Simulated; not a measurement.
# AlGaP2 (zincblende [001] superlattice): a band-gap study from LDA to G0W0 at the band limit, part 2 of 2

The study climbs from cheap functionals to G0W0 on AlGaP2 (zincblende [001] superlattice) and then asks what each convergence step is worth.

Density functionals, hybrids, G0W0, plane waves, PAW. Known limits of the many-body steps: not at the basis limit; no spin-orbit coupling; coarse k mesh.

So far. Step 4 (HSE06): The gap stands +0.81 eV against LDA. Step 5 (G0W0, 4×4×2 mesh, 239 empty bands, screening to 48 eV): The gap on the mesh goes from 1.24 eV to 1.69 eV, a correction of +0.45 eV, though a band edge has moved to another state.

**6. G0W0, 4×4×2 mesh, 946 empty bands, screening to 120 eV**

Level of this step: G0W0 on LDA, plane waves, PAW.

Bands and screening cutoff are moved together, since each hides the error of the other.

Input file input.yaml:

```yaml
crystal:
  lattice:
    - [3.8302022335, 0.0, 0.0]
    - [0.0, 3.8302022335, 0.0]
    - [0.0, 0.0, 21.625597171]
  atoms:
    - { symbol: Ga, position: [0.0, 0.0, 0.0326805905] }
    - { symbol: P, position: [0.5, 0.0, 0.0947248466] }
    - { symbol: Ga, position: [0.5, 0.5, 0.1567177748] }
    - { symbol: P, position: [0.0, 0.5, 0.218729934] }
    - { symbol: Ga, position: [0.0, 0.0, 0.2807420932] }
    - { symbol: P, position: [0.5, 0.0, 0.3427350213] }
    - { symbol: Ga, position: [0.5, 0.5, 0.4047792774] }
    - { symbol: P, position: [0.0, 0.5, 0.4670487069] }
    - { symbol: Al, position: [0.0, 0.0, 0.5297937269] }
    - { symbol: P, position: [0.5, 0.0, 0.5927402287] }
    - { symbol: Al, position: [0.5, 0.5, 0.6557328864] }
    - { symbol: P, position: [0.0, 0.5, 0.718729934] }
    - { symbol: Al, position: [0.0, 0.0, 0.7817269815] }
    - { symbol: P, position: [0.5, 0.0, 0.8447196392] }
    - { symbol: Al, position: [0.5, 0.5, 0.907666141] }
    - { symbol: P, position: [0.0, 0.5, 0.9704111611] }
kpoints:
  mp_grid: { grid: [4, 4, 2] }
hamiltonian:
  xc: lda
scf:
  occupations: { method: fixed }
gw:
  n_empty_bands: 946
  ecut_chi: 120.0
  qp_bands: [v4, c4]
  qp_kpoints: band_edges
  screening: { model: contour_deformation }
```

Run with:

```console
dft run input.yaml --threads 3 --pin off --max-ram 92160MiB --backend cuda --events-out ev --progress --plain --runs-dir out --devices 1 --max-vram 13GiB  # rebuilt from the run's record
```

Numbers of over 12 decimals in the logs are rounded to 6 here.

The program printed:

```text
GPUs: using 1 of 1 available (devices: 1).
[...]
GPU FFT provider: cuFFT
GPU libraries: cuBLAS 13.8.2, cuFFT 12.4.0, cuSOLVER 12.3.4
Crystal: 16 atoms, lattice volume = 317.257 Å³
Basis set: ecut = 420 eV, 6169 PW (Γ)
Bands: 68, of which v1, the nominal top of the filled ones, is band 52 counted from 1 (51 counted from 0)
Symmetry: 8 space group operations
[...]
k-points: 12 of 32
[...]
GPU buffer pool allocated for 109350 grid points (all kernels)
[...]
SCF iter   1: F=—  HF=-22694.901822 eV  |F-HF|=—  |Δ(HF+E_count)|=         —  Δρ=5.32e-3  dr2=7.95e-2  ethr=1.77e-3  ⟨swp⟩=6.4  Hψ=3100  notcnv=0  defer=159
[...]
SCF iter   8: F=-22694.882867 eV  HF=-22694.882867 eV  |F-HF|=7.20e-10  |Δ(HF+E_count)|=   6.14e-8  Δρ=1.97e-6  dr2=1.45e-8  ethr=9.62e-11  ⟨swp⟩=16.8  Hψ=4845  notcnv=0
SCF 1 converged in 8 iterations: F = -22694.882867 eV  dr2 = 1.45e-8
[...]
G₀W₀ screening: q 1/12
[... further progress lines ...]
SCF converged after 8 iterations
Free energy (F): -22694.882867 eV
[...]
Internal energy: -22694.882867 eV  (E = F + TS)
E sigma→0 (E₀):  -22694.882867 eV
Fermi energy:    6.183647 eV
[...]
--- Band table (eV; the first three rows and the last of 12) ---
  k-point 0: bands = [... 48 lower, 5.5478, 6.1598, 6.1836, 6.1836, 7.4272, 7.7245, 7.8266, 8.1169, ... 12 higher]
  k-point 1: bands = [... 48 lower, 5.8092, 5.8868, 6.1170, 6.1170, 7.4218, 7.7338, 7.9366, 8.0045, ... 12 higher]
  k-point 2: bands = [... 48 lower, 5.5586, 5.5639, 5.5839, 5.9586, 8.2264, 8.5649, 8.5993, 8.6609, ... 12 higher]
  k-point 11: bands = [... 48 lower, 3.5119, 3.5119, 3.5204, 3.5525, 7.6232, 7.6951, 8.0097, 8.0433, ... 12 higher]
[...]
0    49      5.5478   -16.3287     1.4832   -14.4063  0.7606     5.1064     5.1086  root
     0    50      6.1598   -16.4505     1.0063   -15.0615  0.7677     5.7759     5.7771  root
     0    51      6.1836   -16.8967     1.2641   -15.2220  0.7655     5.7714     5.7730  root
     0    52      6.1836   -16.8967     1.2641   -15.2220  0.7655     5.7714     5.7730  root
     0    53      7.4272    -5.6504    -3.8506    -9.7897  0.7884     7.7167     7.7158  root
     0    54      7.7245    -6.7957    -3.9088   -11.0414  0.7876     8.0625     8.0613  root
     0    55      7.8266    -7.2109    -3.8951   -11.4379  0.7899     8.1595     8.1584  root
     0    56      8.1169    -6.8883    -4.0020   -11.2859  0.7847     8.5141     8.5125  root
     1    49      5.8092   -16.1892     1.4003   -14.3344  0.7615     5.3525     5.3547  root
     1    50      5.8868   -16.5714     0.9925   -15.2401  0.7669     5.5470     5.5480  root
     1    51      6.1170   -16.9342     1.2735   -15.2595  0.7656     5.7142     5.7158  root
     1    52      6.1170   -16.9342     1.2735   -15.2595  0.7656     5.7142     5.7158  root
     1    53      7.4218    -5.7722    -3.8460    -9.9124  0.7882     7.7169     7.7161  root
     1    54      7.7338    -6.5655    -3.8786   -10.7325  0.7903     8.0232     8.0223  root
     1    55      7.9366    -7.0321    -3.9717   -11.3876  0.7858     8.3219     8.3203  root
     1    56      8.0045    -7.2623    -4.0003   -11.6420  0.7858     8.3854     8.3839  root
     2    49      5.5586   -16.4995     1.5171   -14.5389  0.7603     5.1128     5.1150  root
     2    50      5.5639   -16.2202     1.2818   -14.5198  0.7637     5.1436     5.1453  root
     2    51      5.5839   -16.2879     1.2728   -14.6015  0.7639     5.1685     5.1703  root
     2    52      5.9586   -16.9041     1.3722   -15.1151  0.7638     5.5400     5.5418  root
     2    53      8.2264    -6.4081    -4.0390   -10.8053  0.7849     8.5861     8.5847  root
     2    54      8.5649    -6.8994    -4.1228   -11.4150  0.7823     8.9596     8.9577  root
     2    55      8.5993    -7.0599    -4.1285   -11.5687  0.7831     8.9812     8.9796  root
     2    56      8.6609    -8.7420    -4.1167   -13.3671  0.7803     9.1721     9.1692  root
[...]
11    49      3.5119   -15.6286     2.1759   -12.9133  0.7388     2.9670     2.9725  root
    11    50      3.5119   -15.6286     2.1759   -12.9133  0.7388     2.9670     2.9725  root
    11    51      3.5204   -15.4792     2.1136   -12.8452  0.7399     2.9950     3.0000  root
    11    52      3.5525   -15.4645     2.1202   -12.8100  0.7399     3.0130     3.0182  root
    11    53      7.6232    -5.8645    -3.7400    -9.8702  0.7887     7.8896     7.8889  root
    11    54      7.6951    -5.9415    -3.7476    -9.9539  0.7885     7.9605     7.9598  root
    11    55      8.0097    -6.8800    -3.7791   -10.9195  0.7915     8.2707     8.2701  root
    11    56      8.0433    -6.8368    -3.7854   -10.8828  0.7907     8.3045     8.3039  root
```

The job ended after 2.4 min (1 × NVIDIA H100 80GB HBM3 (shared by 6 runs) with 3 threads of AMD EPYC 7R13 (Zen 3), shared host; peak memory 4.2 GiB).

This step gave:

| Quantity | Value |
| --- | --- |
| bands summed | 998 |
| RPA ε∞ on this mesh (eigenvalues) | 9.096, 11.57, 11.57 |
| plane waves in the screening matrix | 963 |
| q-points in the mesh | 32 |
| G0W0 gap on the mesh | 1.939 eV |
| k of the valence top | 0, 0, 0 |
| k of the conduction bottom | 0, 0, 0 |
| starting gap on the mesh | 1.238 eV |
| Z at the valence top | 0.7677 |
| Z at the conduction bottom | 0.7884 |
| least direct G0W0 gap on the computed points | 1.939 eV |

Against the run with 4×4×2 mesh, 239 empty bands, screening to 48 eV, the gap moves by +0.25 eV.

Limits: finite bands, cutoff and mesh; no spin-orbit coupling; coarse k mesh. v1 is the top filled band, c1 the lowest empty one. Levels before and after the correction, in eV, zero at the valence-band top of each column:

|  | conduction bottom | valence top |
| --- | --- | --- |
| Kohn-Sham | 1.24 | 0.00 |
| G0W0 | 1.94 | 0.00 |

|  | level | occupation | energy (eV) |
| --- | --- | --- | --- |
| Kohn-Sham | Γ v4 | 2 | -0.636 |
| Kohn-Sham | Γ v3 | 2 | -0.024 |
| Kohn-Sham | Γ v2-v1 | 2 | 0.000 |
| Kohn-Sham | Γ c1 | 0 | 1.244 |
| Kohn-Sham | Γ c2 | 0 | 1.541 |
| Kohn-Sham | Γ c3 | 0 | 1.643 |
| Kohn-Sham | Γ c4 | 0 | 1.933 |
| G0W0 | Γ v4 | 2 | -0.668 |
| G0W0 | Γ v3 | 2 | 0.000 |
| G0W0 | Γ v2-v1 | 2 | -0.004 |
| G0W0 | Γ c1 | 0 | 1.939 |
| G0W0 | Γ c2 | 0 | 2.284 |
| G0W0 | Γ c3 | 0 | 2.381 |
| G0W0 | Γ c4 | 0 | 2.735 |

The parts of the quasiparticle energy at the two band edges (eV; QP = start + Σx + Σc − Vxc):

| run | edge | start | Σx | Σc | Vxc | Z | QP |
| --- | --- | --- | --- | --- | --- | --- | --- |
| 291 bands | valence top | 6.16 | -16.45 | 1.50 | -15.06 | 0.77 | 6.27 |
| 291 bands | conduction bottom | 7.43 | -5.65 | -3.61 | -9.79 | 0.79 | 7.96 |
| 998 bands | valence top | 6.16 | -16.45 | 1.01 | -15.06 | 0.77 | 5.78 |
| 998 bands | conduction bottom | 7.43 | -5.65 | -3.85 | -9.79 | 0.79 | 7.72 |

 Where G0W0 reorders the edges (291 bands and 998 bands), the two states listed lie further apart at the start than the starting gap.

**7. The ladder**

Times are wall times on 1 × NVIDIA H100 80GB HBM3 (shared by 6 runs) with 3 threads of AMD EPYC 7R13 (Zen 3), shared host, good to a factor of about two. G0W0 rows are gaps on the mesh, lowered by the amount that the mesh misses the start's edges, a rough step that assumes the same correction there.

| level | gap (eV) | least direct gap (eV) | time |
| --- | --- | --- | --- |
| LDA | 1.26 | 1.26 | 15 s |
| LDA+SOC | 1.23 | 1.24 | 14 s |
| HSE06 | 2.07 | 2.07 | 69 s |
| G0W0@LDA (239 empty bands) | 1.69 | - | 27 s |
| G0W0@LDA (946 empty bands) | 1.94 | - | 2.4 min |

**8. Adding up the best estimate**

| term | eV | running total (eV) |
| --- | --- | --- |
| G0W0 on the mesh, top rung | 1.939 | 1.939 |
| to the limit, by a line in one over the bands through the two top rungs | +0.102 | 2.041 |
| spin-orbit change, from LDA | −0.026 | 2.015 |

**9. What came out**

```
LDA gap                                        : 1.26 eV, indirect (only 6 meV under the direct gap)
HSE06                                          : 2.07 eV
G0W0, top rung on the mesh                     : 1.94 eV
best estimate, G0W0@LDA with spin-orbit change : 2.01 eV
GW settings of the top rung                    : 4×4×2 mesh, 946 empty bands, screening to 120 eV
known limits                                   : one-shot GW, static lattice; one k mesh, untested; coarse k mesh
```

The best estimate for G0W0@LDA is 2.01 eV, indirect (only 6 meV under the direct gap) by LDA+SOC, against 1.23 eV at the start (both with spin-orbit coupling). The limit rests on the two highest rungs, unchecked by another pair. Among the functionals HSE06 comes nearest: +0.03 eV from the estimate without its spin-orbit term (2.04 eV). G0W0 reorders the edges: the states that bound its gap lie 1.27 eV apart at the start, not 1.24 eV. All runs took 4.5 min, 64 % of it in G0W0. The 4×4×2 mesh is coarse for this cell (its supercell is 15 Å along the shortest edge). The RPA ε∞ on it, from the LDA start, is 9.10 and 11.57; such meshes misread the long-range screening, most where the gap is narrow.

[Paths, hosts, dates, memory and timing lines, banners, echoed tables and standing remarks are left out of the program output.]

[Logs are printed without paths, hosts, clocks, repeated set-up lines and the standing remarks that a program may print on its own settings, such as how far it seeks lower states.]

[Runs of the session that timed out or met a known fault of the program may be left out.]

[Cells called generated may have been cut or substituted from an entry of the Crystallography Open Database or the Materials Project.]

[Hosts, paths, dates, database ids (printed as entryN), source tags and the programs' standing remarks are cut or masked in the printed files.]
